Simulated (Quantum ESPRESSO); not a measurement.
# Dipole at the next field: 1T-BiTeBr, 1 layer

**Set-up.** Quantum ESPRESSO 7.5, PBE, GBRV ultrasoft; sawtooth field along the normal with dipole correction, ions clamped, threshold 1e-9 Ry; cell area 16.364 Å².

| field (V/Å) | dipole (e Å a cell) |
| --- | --- |
| 0 | 0.07099 |
| 0.1 | 0.12109 |
| 0.2 | 0.17111 |

**Question.** What is the dipole at 0.3 V/Å, and what electrostatic thickness 4πα/A follows from the rows?

**Fit.** The slope is (0.17111 − (0.07099))/0.2 = 0.5006 e Å²/V, so 4πα/A = 180.95 × 0.5006/16.364 = 5.54 Å. Linear response gives p = 0.07099 + 0.5006 × (0.3) = 0.22117 e Å; a parabola through the three rows gives 0.22105.

What the calculation gave: p = 0.22106 e Å. The line misses by 0.1 % of the induced dipole and the parabola by 0.0 %. The response is linear over this range.

**Limits.** Electrons alone respond; local and semilocal functionals tend to overscreen.

Wall times in the study that this comes from, which may hold more runs than are used here (Quantum ESPRESSO's pw.x, SCF, PBE, BiTeBr, 3 atoms, k-mesh 6×6×1, cutoff 40 Ry): 4 runs, 19 to 24 s each, on 4 MPI ranks of Arm Neoverse V2, shared host.
